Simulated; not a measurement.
# Effective band structure of La3ScCu8Si8 (La on 75 % of the Sc sites, one arrangement), part 3 of 3

Aim: the bands of La3ScCu8Si8 (La on 75 % of the Sc sites, one arrangement) unfolded onto the small cell's zone, to see what the second element does to them. Spin–orbit coupling is left out of the bands unless a step names it.

DFT, PBEsol+U, plane-wave PAW, default files, scalar-relativistic.

So far: Set-up; Relaxation; Effective bands.

The structure was built from a prototype and need not be the compound's stable phase.

### 3. Effective bands (continued)

The intensity has structure finer than the step of the table below, so its rows give means over 2 eV, whole bins alone (the curve runs from -30.0 to 1.43 eV). Peaks (eV: height): Cu L-alpha -3.6: 99.9; Sc L-alpha -3.8: 27.7, -1.1: 99.8; Si K-beta -4.1: 91.4, -1.5: 99.9; Si K-beta, E along x -4.1: 95.7, -1.6: 126; Si K-beta, E along y -4.1: 95.7, -1.6: 126.

Shapes are the site's partial DOS without matrix elements, which overweights lines from ligand s bands. Intensity against emission energy less the core level's binding energy, zero at the Fermi level; means over each step; values in % of the unpolarised maximum:

| emission energy less the core level's binding energy (eV) | Cu L-alpha | Sc L-alpha | Si K-beta | Si K-beta, E along x | Si K-beta, E along y | Si K-beta, E along z | Si L2,3 |
| --- | --- | --- | --- | --- | --- | --- | --- |
| -28 | 0.0332 | 0.0124 | 0.297 | 0.344 | 0.344 | 0.203 | 0.0262 |
| -26 | 0.0372 | 0.0141 | 0.0927 | 0.0955 | 0.0955 | 0.0869 | 0.00136 |
| -24 | 0.0449 | 0.0170 | 0.108 | 0.110 | 0.110 | 0.104 | 0.00173 |
| -22 | 0.0554 | 0.0211 | 0.142 | 0.144 | 0.144 | 0.136 | 0.00235 |
| -20 | 0.0704 | 0.0274 | 0.215 | 0.222 | 0.222 | 0.201 | 0.00353 |
| -18 | 0.0964 | 0.0453 | 0.654 | 0.703 | 0.703 | 0.557 | 0.00946 |
| -16 | 0.184 | 0.412 | 5.56 | 6.40 | 6.40 | 3.88 | 1.88 |
| -14 | 0.182 | 0.0744 | 0.645 | 0.654 | 0.654 | 0.627 | 0.0156 |
| -12 | 0.287 | 0.126 | 0.778 | 0.662 | 0.662 | 1.01 | 0.0661 |
| -10 | 0.742 | 2.41 | 4.29 | 2.48 | 2.48 | 7.91 | 29.4 |
| -8 | 2.07 | 6.70 | 13.1 | 4.84 | 4.84 | 29.6 | 41.7 |
| -6 | 7.29 | 4.83 | 32.8 | 29.7 | 29.7 | 39.1 | 4.63 |
| -4 | 66.0 | 18.7 | 75.4 | 75.9 | 75.9 | 74.5 | 4.82 |
| -2 | 20.2 | 48.2 | 77.0 | 95.0 | 95.0 | 41.0 | 8.42 |
| 0 | 3.39 | 42.1 | 30.7 | 34.5 | 34.5 | 22.3 | 2.44 |

Window up to 3.6 eV. Shell moments, by row:

| element | shell | occupied states an atom | centre of occupied part (eV) | rms width of occupied part (eV) | centre up to the window's top (eV) | rms width up to the window's top (eV) |
| --- | --- | --- | --- | --- | --- | --- |
| Cu | 4s | 0.6434 | -6.532 | 3.464 | -3.794 | 5.117 |
| Cu | 4p* | 0.1892 | -2.413 | 2.02 | 0.8693 | 2.652 |
| Cu | 3d | 9.681 | -3.607 | 1.064 | -3.486 | 1.327 |
| La | 6s | 0.5057 | -6.205 | 3.73 | -4.188 | 4.939 |
| La | 5p | 5.59 | -16.17 | 0.1576 | -16.17 | 0.1576 |
| La | 6p | 0.3756 | -5.658 | 3.117 | -5.372 | 3.393 |
| La | 5d | 2.737 | -3.246 | 2.863 | -0.4078 | 3.487 |
| La | 4f | 0.09466 | -3.061 | 2.515 | 1.743 | 2.473 |
| Sc | 4s | 0.4578 | -5.565 | 3.403 | -1.124 | 4.691 |
| Sc | 3p | 5.955 | -28.5 | 0.07879 | -28.5 | 0.07879 |
| Sc | 4p* | 0.2175 | -2.862 | 2.461 | 0.5617 | 3.018 |
| Sc | 3d | 1.905 | -2.246 | 2.33 | 1.144 | 2.163 |
| Si | 3s | 1.306 | -7.625 | 2.843 | -5.834 | 4.606 |
| Si | 3p | 3.123 | -3.685 | 3.004 | -2.396 | 3.597 |

Recipe: projected DOS times atomic cross section and asymmetry factor (linear light, 30° from the polarisation), occupied states only, Fermi edge at 300 K, a Lorentzian width of 0.1 eV growing by 0 eV per eV of binding energy, and a resolution of 0.3 eV. Curves are cut 10 eV under the photon energy, above any shell that the free atom's threshold puts out of reach, or at the lower edge of the window: 11.2 eV at 21.2 eV, 30 eV at 150 eV, 30 eV at 600 eV, 30 eV at 1486.7 eV and 30 eV at 5414.7 eV. A star in tables and legends marks shells that hold the states left over by the projection (1.0 % of the filled ones), a stand-in for orbitals that the files don't project on. Matrix elements of the solid and inelastic losses aren't modelled, nor non-dipole terms, which matter above 3 keV.

Share of each shell in the spectrum's area (%), by photon energy:

| shell | 21.2 eV | 150 eV | 600 eV | 1486.7 eV | 5414.7 eV |
| --- | --- | --- | --- | --- | --- |
| Cu 4s | 0.3 | 0.2 | 0.6 | 1.6 | 4.1 |
| Cu 3d | 48.2 | 89.7 | 77.3 | 49.4 | 10.4 |
| La 5p | 0.0 | 1.1 | 7.8 | 27.1 | 65.8 |
| La 5d | 37.3 | 0.1 | 2.1 | 4.9 | 4.1 |
| Sc 3p | 0.0 | 3.3 | 6.2 | 8.0 | 4.4 |
| Sc 3d | 6.1 | 0.7 | 0.2 | 0.1 | 0.0 |
| Si 3s | 2.7 | 1.6 | 3.1 | 6.3 | 9.1 |
| Si 3p | 4.7 | 2.9 | 2.2 | 1.8 | 0.6 |

Cross sections used, in Mb an electron:

| shell | 21.2 eV | 150 eV | 600 eV | 1486.7 eV | 5414.7 eV |
| --- | --- | --- | --- | --- | --- |
| Cu 4s | 0.027 | 0.011 | 0.0014 | 2.8e-4 | 1.9e-5 |
| Cu 3d | 0.80 | 0.44 | 0.016 | 8.0e-4 | 5.5e-6 |
| La 5p | - | 0.034 | 0.0067 | 0.0016 | 1.1e-4 |
| La 5d | 3.4 | 0.0094 | 0.0041 | 6.5e-4 | 1.6e-5 |
| Sc 3p | - | 0.17 | 0.015 | 0.0015 | 2.8e-5 |
| Sc 3d | 3.1 | 0.12 | 0.0016 | 5.7e-5 | 2.6e-7 |
| Si 3s | 0.13 | 0.041 | 0.0037 | 5.3e-4 | 2.1e-5 |
| Si 3p | 0.15 | 0.034 | 0.0013 | 8.8e-5 | 1.1e-6 |

The largest force component on a free atom is 0.021 eV/Å, so the atoms are at rest for these settings too. At the Fermi level the DOS is 3.73 states/eV a cell, and on the broadened curves Si 3p holds 37 % of the total there.

### 4. Outcome

```json
{
  "least gap of the main run, on its meshes and path": "under 0.05 eV or none",
  "weight of the stored levels near the edges (6 eV each way at most) held by levels of under half a state": "29 %, in 22.4 levels a point",
  "strongest listed peak within 13 eV of the zero, at 1486.7 eV": "3.5 eV binding, mostly Cu 3d",
  "strongest listed peak within 13 eV of the zero, at 21.2 eV": "3.5 eV binding, mostly Cu 3d",
  "Cu 3d centre of the filled part": "-3.61 eV (9.7 states an atom)"
}
```

In La3ScCu8Si8 (La on 75 % of the Sc sites, one arrangement), 50 % of the unfolded weight of the stored levels near the edges (6 eV each way at most) lies in levels of weight 0.8 or more, which follow one band of the small cell, and 29 % in levels under 0.5 (counting the strongest levels, 40 or so a point); close or degenerate levels can share a band's weight without a visible splitting, and the cell has no clear gap on its mesh. At 21.2 eV the valence spectrum has its highest listed peaks within 10.8 eV at 1.2 eV (La 5d) and 3.5 eV (Cu 3d). At 1486.7 eV the valence spectrum has its highest listed peak within 13 eV at 3.5 eV (Cu 3d), and the deeper La 5p line at 16.1 eV is higher still (without the spin–orbit splitting that a measurement shows). The shell named is the one with most of the intensity, cross sections included, not always the one with most states there. Spin–orbit coupling is left out, which matters for the heavy atoms here. Point labels of the unfolded spectra are those of the small cell's ideal zone; band tables of other cells use their own zones, and a strained cell shifts the points a little. One cell of 20 atoms and one direction of each star were sampled; over many such cells the split levels would merge into broadened bands.

Wall times of the underlying runs (PBEsol+U, La3ScCu8Si8, 20 atoms, k-mesh 6×6×6, cutoff 420 eV), all on 4 threads of Arm Neoverse V1, shared host:

| run | wall time |
| --- | --- |
| relaxation of atoms | 6 min |
| SCF, states at listed k-points and DOS | 2.9 min |

[Logs are printed without paths, hosts, clocks, repeated set-up lines and the standing remarks that a program may print on its own settings, such as how far it seeks lower states.]

[Hosts, paths, dates, database ids (printed as entryN), source tags and the programs' standing remarks are cut or masked in the printed files.]

[Maps of the electrostatic potential energy from the program leave out the sawtooth potential of an applied field or a dipole correction, so their vacuum need not be flat; work functions include it.]
